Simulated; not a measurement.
# The stack of 1T-BiSCl under In2Se2, upper layer turned by 180° between two gates, part 4 of 4

Aim: charge, voltage and capacitance of the stack of 1T-BiSCl under In2Se2, upper layer turned by 180° in a field-effect set-up.

Plane-wave DFT, PBE-D3(BJ), built-in PAW.

So far. Step 10 (Gated layer, added electrons 6×10¹³ per cm²): Against the uncharged case this takes +3.25 V.

## 13. Relaxing the charged layer, added electrons 2×10¹³ per cm²

The input, input.yaml:

```yaml
crystal:
  lattice:
    - [4.0258481917, 0.0, 0.0]
    - [-2.0129240959, 3.4864868058, 0.0]
    - [0.0, 0.0, 52.4940077717]
  atoms:
    - { symbol: Cl, position: [0.6666666667, 0.3333333333, 0.3905207636] }
    - { symbol: Bi, position: [0.0, 0.0, 0.4242228542] }
    - { symbol: S, position: [0.3333333333, 0.6666666667, 0.4514978463] }
    - { symbol: Se, position: [0.0, 0.0, 0.5069806432] }
    - { symbol: In, position: [0.3333333333, 0.6666666667, 0.5315708984] }
    - { symbol: In, position: [0.3333333333, 0.6666666667, 0.5848040263] }
    - { symbol: Se, position: [0.0, 0.0, 0.6094792364] }
  periodic: [true, true, false]
  symmetry: { detect: true }
total_charge: -0.028072
kpoints:
  mp_grid: { grid: [18, 18, 1] }
hamiltonian:
  xc: pbe
  dispersion: d3bj
scf:
  occupations: { method: fermi_dirac, width: 0.05 }
  convergence: { dr2_threshold: 1.0e-09 }
relax:
  f_tol: 0.003
  max_steps: 50
  constraints: [{ site: 3, fix: z }]
external_charges:
  - { charge: 0, barrier: 10, axis: 3, height: 35.494, sigma: 0.25 }
  - { charge: 0.014036, axis: 3, height: 36.994, sigma: 0.5 }
  - { charge: 0, barrier: 10, axis: 3, height: 17.0, sigma: 0.25 }
  - { charge: 0.014036, axis: 3, height: 15.5, sigma: 0.5 }
output:
  write_potential: true
  write_density: true
  volumetric_format: npy
```

The run is started by

```bash
$ dft run input.yaml --threads 4 --pin off --max-ram 12288MiB --backend cpu --events-out ev --progress --plain --runs-dir out
```

Numbers of over 12 decimals in the logs are rounded to 6 here.

The log of the run:

```text
[...]
Crystal: 7 atoms, lattice volume = 736.809 Å³
Basis set: ecut = 420 eV, 14467 PW (Γ), exchange–correlation on 54×54×720 points (8 copies of the dense FFT grid, shifted against one another)
Bands: 52, of which v1, the nominal top of the filled ones, is band 43 counted from 1 (42 counted from 0)
Symmetry: 6 space group operations
[...]
k-points: 37 of 324 (time reversal used)
[...]
SCF iter   1: F=—  HF=-36519.148371 eV  |F-HF|=—  |Δ(HF+E_count)|=         —  Δρ=1.78e-2  dr2=5.36e0  ethr=3.10e-3  ⟨swp⟩=18.3  Hψ=12941  notcnv=0  defer=4
[...]
SCF iter  16: F=-36517.846853 eV  HF=-36517.846853 eV  |F-HF|=1.74e-9  |Δ(HF+E_count)|=   2.40e-9  Δρ=1.12e-7  dr2=1.64e-10  ethr=1.16e-12  ⟨swp⟩=12.6  Hψ=15437  notcnv=0
SCF 1 converged in 16 iterations: F = -36517.846853 eV  dr2 = 1.64e-10
[...]
relax step   1: F+E_penalty+E_count = -36517.84685343 eV  Δ(F+E_penalty+E_count) = +0.000e0 eV  max|allowed force component| = 2.867e-2 eV/Å  Δτ_max = 0.0000 Å  (16 SCF iters, accepted)
[...]
SCF iter  11: F=-36517.846699 eV  HF=-36517.846699 eV  |F-HF|=3.25e-9  |Δ(HF+E_count)|=   6.20e-9  Δρ=1.38e-7  dr2=2.01e-10  ethr=1.16e-12  ⟨swp⟩=12.3  Hψ=14946  notcnv=0
SCF 2 converged in 11 iterations: F = -36517.846699 eV  dr2 = 2.01e-10
relax step   2: F+E_penalty+E_count = -36517.84669856 eV  Δ(F+E_penalty+E_count) = +1.549e-4 eV  max|allowed force component| = 4.716e-2 eV/Å  Δτ_max = 0.0141 Å  (11 SCF iters, rejected (line search))
SCF iter   1: F=—  HF=-36517.847052 eV  |F-HF|=—  |Δ(HF+E_count)|=         —  Δρ=1.55e-4  dr2=5.96e-4  ethr=5.98e-6  ⟨swp⟩=3.6  Hψ=4328  notcnv=0  defer=54
[...]
SCF iter   9: F=-36517.847014 eV  HF=-36517.847014 eV  |F-HF|=1.09e-8  |Δ(HF+E_count)|=   1.03e-8  Δρ=4.08e-7  dr2=7.49e-10  ethr=1.16e-12  ⟨swp⟩=11.7  Hψ=16806  notcnv=0
SCF 3 converged in 9 iterations: F = -36517.847014 eV  dr2 = 7.49e-10
relax step   3: F+E_penalty+E_count = -36517.84701406 eV  Δ(F+E_penalty+E_count) = -1.606e-4 eV  max|allowed force component| = 1.155e-3 eV/Å  Δτ_max = 0.0070 Å  (9 SCF iters, accepted)
[...]
SCF converged after 9 iterations
Free energy (F): -36517.847014 eV
[...]
Internal energy: -36517.845501 eV  (E = F + TS)
E sigma→0 (E₀):  -36517.846258 eV
Entropy (-TS):   -0.001513 eV (-0.216 meV/atom)
Fermi energy:    -4.002641 eV
[...]
--- Forces (eV/Å), atoms and charges each counted from 1 ---
  atom   1  Cl     0.00000000     0.00000000     0.00060180
  atom   2  Bi     0.00000000     0.00000000     0.00014937
  atom   3  S     -0.00000000    -0.00000000    -0.00115486
  atom   4  Se    -0.00000000    -0.00000000    -0.00601120
  atom   5  In     0.00000000     0.00000000     0.00101955
  atom   6  In     0.00000000     0.00000000    -0.00073998
  atom   7  Se    -0.00000000    -0.00000000     0.00004795
  external charge   1     0.00000000     0.00000000     0.00878876
  external charge   2     0.00000000     0.00000000    -0.00126947
  external charge   3     0.00000000     0.00000000    -0.00269549
  external charge   4     0.00000000     0.00000000     0.00126978
  max |Σ_I F_I| component, the external charges' with the atoms': 6.22e-6 eV/Å
--- Band table (eV; the first three rows and the last of 37) ---
  k-point 0: bands = [... 39 lower, -5.9436, -5.8642, -5.8642, -5.2676, -4.1529, -3.6264, -2.6441, -2.6441, ... 5 higher]
  k-point 1: bands = [... 39 lower, -5.9822, -5.9746, -5.8988, -5.2539, -4.0188, -3.4921, -2.6679, -2.5950, ... 5 higher]
  k-point 2: bands = [... 39 lower, -6.0895, -5.9950, -5.9916, -5.2826, -3.7151, -3.2068, -2.6457, -2.4612, ... 5 higher]
  k-point 36: bands = [... 39 lower, -7.2941, -6.8654, -6.4695, -6.1275, -2.9702, -2.4142, -2.1463, -1.6489, ... 5 higher]
--- Relaxed structure (3 steps of the walk, 2 accepted, 0 SCFs on fresh bases) ---
  F+E_penalty+E_count = -36517.84701406 eV   max|allowed force component| = 1.155e-3 eV/Å
  cell:  # Å, volume = 736.8094 Å³
    - [4.025848, 2.8867627434121355e-11, 0.0]
    - [-2.012924, 3.486487, 0.0]
    - [0.0, 0.0, 52.4940077717]
  atoms:
    - { symbol: Cl, position: [0.666667, 0.333333, 0.390608] }
    - { symbol: Bi, position: [5.35611380469237e-18, -1.3286278265377438e-17, 0.424356] }
    - { symbol: S, position: [0.333333, 0.666667, 0.451582] }
[...]
- { symbol: In, position: [0.333333, 0.666667, 0.531478] }
    - { symbol: In, position: [0.333333, 0.666667, 0.584695] }
    - { symbol: Se, position: [5.258673830328001e-18, -1.3188838291013072e-17, 0.609438] }
```

Run time: 2.7 min. Hardware: 4 threads of Arm Neoverse V1, shared host; peak memory 1.8 GiB; 11 min of CPU time.

Step by step:

| step | energy less that of the first step (eV) | largest force component (eV/Å) |
| --- | --- | --- |
| 1 | 0.0000 | 0.0287 |
| 2 | 0.0002 | 0.0472 |
| 3 | -0.0002 | 0.0012 |

Relaxation step 2 was tried and not accepted.

The run keeps the 6 symmetry operations that it works with, so distortions that break them were not tested.

Final coordinates:

```xyz
7
Lattice="4.0258 0.0000 0.0000 -2.0129 3.4865 0.0000 0.0000 0.0000 52.4940" Properties=species:S:1:pos:R:3
Cl    2.0129    1.1622   20.5046
Bi    0.0000    0.0000   22.2761
S     0.0000    2.3243   23.7053
Se    0.0000    0.0000   26.6134
In    0.0000    2.3243   27.8994
In    0.0000    2.3243   30.6930
Se    0.0000    0.0000   31.9918
```

Numbers from this step:

| Property | Result |
| --- | --- |
| energy at zero smearing | -36517.8463 eV |
| potential beyond the upper barrier and gate, less the barrier, from the Fermi level | 3.781 eV |

The relaxation took 3 steps and lowered the energy by 1.6e-4 eV; the largest force on the free atoms ends at 0.0012 eV/Å.

## 14. A changed input

A run with a changed input: it repeats the earlier run at -1 × 10¹³ added electrons per cm² with kpoints.mp_grid.grid from [42, 42, 1] to [28, 28, 1].

input.yaml, the sections that differ from step 13:

```yaml
total_charge: 0.014036
kpoints:
  mp_grid: { grid: [28, 28, 1] }
scf:
  occupations: { method: fermi_dirac, width: 0.02585 }
  convergence: { dr2_threshold: 1.0e-10 }
output:
  forces: true
  eigenvalues: true
  write_potential: true
  write_density: true
  volumetric_format: npy
external_charges:
  - { charge: 0, barrier: 10, axis: 3, height: 35.494, sigma: 0.25 }
  - { charge: -0.007018, axis: 3, height: 36.994, sigma: 0.5 }
  - { charge: 0, barrier: 10, axis: 3, height: 17.0, sigma: 0.25 }
  - { charge: -0.007018, axis: 3, height: 15.5, sigma: 0.5 }
# crystal, hamiltonian: as in step 13
# relax: removed
```

The log of the run:

```text
[...]
Crystal: 7 atoms, lattice volume = 736.809 Å³
Basis set: ecut = 420 eV, 14467 PW (Γ), exchange–correlation on 54×54×720 points (8 copies of the dense FFT grid, shifted against one another)
Bands: 52, of which v1, the nominal top of the filled ones, is band 43 counted from 1 (42 counted from 0)
Symmetry: 6 space group operations
[...]
k-points: 80 of 784 (time reversal used)
[...]
SCF iter   1: F=—  HF=-36518.945093 eV  |F-HF|=—  |Δ(HF+E_count)|=         —  Δρ=1.78e-2  dr2=5.30e0  ethr=3.10e-3  ⟨swp⟩=17.1  Hψ=27527  notcnv=0  defer=1
[...]
SCF iter  16: F=-36517.634850 eV  HF=-36517.634850 eV  |F-HF|=2.40e-10  |Δ(HF+E_count)|=  4.07e-10  Δρ=3.07e-8  dr2=1.62e-11  ethr=1.00e-12  ⟨swp⟩=27.5  Hψ=35084  notcnv=0
SCF 1 converged in 16 iterations: F = -36517.634850 eV  dr2 = 1.62e-11
[...]
SCF converged after 16 iterations
Free energy (F): -36517.634850 eV
[...]
Internal energy: -36517.633681 eV  (E = F + TS)
E sigma→0 (E₀):  -36517.634265 eV
Entropy (-TS):   -0.001169 eV (-0.167 meV/atom)
Fermi energy:    -6.295811 eV
[...]
--- Forces (eV/Å), atoms and charges each counted from 1 ---
  atom   1  Cl     0.00000000     0.00000000     0.02441391
  atom   2  Bi     0.00000000     0.00000000    -0.03029865
  atom   3  S      0.00000000    -0.00000000     0.01039285
  atom   4  Se    -0.00000000    -0.00000000     0.00711691
  atom   5  In     0.00000000     0.00000000    -0.01084457
  atom   6  In     0.00000000     0.00000000     0.01418423
  atom   7  Se     0.00000000    -0.00000000    -0.02006492
  external charge   1     0.00000000     0.00000000     0.00736245
  external charge   2     0.00000000     0.00000000    -0.00031765
  external charge   3     0.00000000     0.00000000    -0.00226195
  external charge   4     0.00000000     0.00000000     0.00031753
  max |Σ_I F_I| component, the external charges' with the atoms': 1.44e-7 eV/Å
--- Band table (eV; the first three rows and the last of 80) ---
  k-point 0: bands = [... 39 lower, -7.0212, -6.9262, -6.9262, -6.3443, -5.3161, -4.6995, -3.8218, -3.8218, ... 5 higher]
  k-point 1: bands = [... 39 lower, -7.0371, -7.0018, -6.9408, -6.3381, -5.2588, -4.6403, -3.8321, -3.8012, ... 5 higher]
  k-point 2: bands = [... 39 lower, -7.0930, -7.0835, -6.9834, -6.3389, -5.1058, -4.4902, -3.8408, -3.7419, ... 5 higher]
  k-point 79: bands = [... 39 lower, -8.3553, -7.9318, -7.5443, -7.2742, -4.0414, -3.5017, -3.2988, -2.8181, ... 5 higher]
```

It took 2.8 min on 4 threads; peak memory 2.6 GiB; 11 min of CPU time.

| quantity | this run | earlier run | difference |
| --- | --- | --- | --- |
| potential beyond the upper barrier and gate, less the barrier, from the Fermi level (eV) | 6.078 | 6.078 | 0 |

Nothing in the table moves by 0.01 in its unit. The run took 16 SCF cycles against 15.

The change did no harm here.

## 15. The same run with other settings

This step: plane-wave DFT, PBE-D3(BJ), built-in PAW, but for the change named below.

Another changed input: it repeats the earlier run at -1 × 10¹³ added electrons per cm² with basis.ecutwfc to 250 eV, hamiltonian.xc from pbe to pbesol and scf.algorithm to density_mixing.

input.yaml, as its differences from that of step 14:

```diff
@@ -17,5 +17,5 @@
 kpoints:
-  mp_grid: { grid: [28, 28, 1] }
+  mp_grid: { grid: [42, 42, 1] }
 hamiltonian:
-  xc: pbe
+  xc: pbesol
   dispersion: d3bj
@@ -24,2 +24,3 @@
   convergence: { dr2_threshold: 1.0e-10 }
+  algorithm: density_mixing
 output:
@@ -35 +36,3 @@
   - { charge: -0.007018, axis: 3, height: 15.5, sigma: 0.5 }
+basis:
+  ecutwfc: "250 eV"
```

The log of the run:

```text
Warning: basis.ecutwfc = 250 eV is below the records' recommended 420 eV, and the density's cutoff is lower with it unless basis.ecutrho_ratio is high enough to keep the records' density cutoff: compare with a run at a higher cutoff
[...]
Crystal: 7 atoms, lattice volume = 736.809 Å³
Basis set: ecut = 250 eV, 6567 PW (Γ), exchange–correlation on 48×48×576 points (8 copies of the dense FFT grid, shifted against one another)
Bands: 52, of which v1, the nominal top of the filled ones, is band 43 counted from 1 (42 counted from 0)
Symmetry: 6 space group operations
[...]
k-points: 169 of 1764 (time reversal used)
[...]
SCF iter   1: F=—  HF=-36089.885216 eV  |F-HF|=—  |Δ(HF+E_count)|=         —  Δρ=1.75e-2  dr2=4.91e0  ethr=3.10e-3  ⟨swp⟩=16.6  Hψ=56634  notcnv=0  defer=3
[...]
SCF iter  16: F=-36088.433453 eV  HF=-36088.433453 eV  |F-HF|=8.73e-10  |Δ(HF+E_count)|=  4.37e-10  Δρ=2.94e-8  dr2=1.82e-11  ethr=1.00e-12  ⟨swp⟩=9.2  Hψ=60783  notcnv=0
SCF 1 converged in 16 iterations: F = -36088.433453 eV  dr2 = 1.82e-11
[...]
SCF converged after 16 iterations
Free energy (F): -36088.433453 eV
[...]
Internal energy: -36088.432285 eV  (E = F + TS)
E sigma→0 (E₀):  -36088.432869 eV
Entropy (-TS):   -0.001168 eV (-0.167 meV/atom)
Fermi energy:    -6.359435 eV
[...]
--- Forces (eV/Å), atoms and charges each counted from 1 ---
  atom   1  Cl     0.00000000     0.00000000     0.26139731
  atom   2  Bi     0.00000000     0.00000000    -0.06540930
  atom   3  S     -0.00000000    -0.00000000    -0.08045378
  atom   4  Se     0.00000000    -0.00000000     0.17898721
  atom   5  In    -0.00000000     0.00000000    -0.18357601
  atom   6  In     0.00000000     0.00000000     0.15453378
  atom   7  Se    -0.00000000    -0.00000000    -0.27047710
  external charge   1     0.00000000     0.00000000     0.00757080
  external charge   2     0.00000000     0.00000000    -0.00035670
  external charge   3     0.00000000     0.00000000    -0.00256705
  external charge   4     0.00000000     0.00000000     0.00035254
  max |Σ_I F_I| component, the external charges' with the atoms': 1.71e-6 eV/Å
--- Band table (eV; the first three rows and the last of 169) ---
  k-point 0: bands = [... 39 lower, -7.0868, -6.9973, -6.9973, -6.4098, -5.4275, -4.8443, -3.8673, -3.8673, ... 5 higher]
  k-point 1: bands = [... 39 lower, -7.0940, -7.0341, -7.0038, -6.4060, -5.4013, -4.8167, -3.8763, -3.8582, ... 5 higher]
  k-point 2: bands = [... 39 lower, -7.1152, -7.1089, -7.0230, -6.4004, -5.3263, -4.7401, -3.8888, -3.8307, ... 5 higher]
  k-point 168: bands = [... 39 lower, -8.4594, -7.9978, -7.6167, -7.3351, -4.1819, -3.6182, -3.3740, -2.8775, ... 5 higher]
```

The job ended after 3.1 min (4 threads; peak memory 2.2 GiB; 12 min of CPU time).

| quantity | this run | earlier run | difference |
| --- | --- | --- | --- |
| potential beyond the upper barrier and gate, less the barrier, from the Fermi level (eV) | 6.147 | 6.078 | 0.070 |

It moves by +0.0695 eV.

The change shows in the results, which are not taken further.

## 16. What came out

| Item | Value |
| --- | --- |
| gap with uncharged gates | 0.980 eV |
| gate voltage at 11×10¹³ holes per cm² | -4.92 V |
| gate voltage at 6×10¹³ electrons per cm² | +3.25 V |
| total capacitance near 9×10¹³ holes per cm² | 3.97 µF/cm² |

In words: Putting 11×10¹³ holes per cm² on the layer takes -4.92 V on the gates; how far the Fermi level moves against the bands is taken for single layers without spin and with an even electron count alone. Between the first holes and the first electrons the voltage runs over 2.32 V: the drop across the plates for that charge, plus the way of the Fermi level through the region of the 0.98 eV gap. The zero of the voltage lies where the smearing puts the uncharged Fermi level. Plates 5 Å apart on both sides would give 3.54 µF/cm² in vacuum; the computed total runs from 1.8 to 3.98 µF/cm². A value over that of the plates means that the screening charge has its centre outside the outer atoms; a low density of states works the other way. Few carriers sample few k-points, so the slopes at the lowest densities depend on the mesh and on the temperature. The gates are charged sheets behind model barriers, not atoms. Spin-orbit coupling is left out, which matters for the bands of elements this heavy.

[Logs are printed without paths, hosts, clocks, repeated set-up lines and the standing remarks that a program may print on its own settings, such as how far it seeks lower states.]

[Hosts, paths, dates, database ids (printed as entryN), source tags and the programs' standing remarks are cut or masked in the printed files.]

[Maps of the electrostatic potential energy from the program leave out the sawtooth potential of an applied field or a dipole correction, so their vacuum need not be flat; planar profiles and work functions include it.]
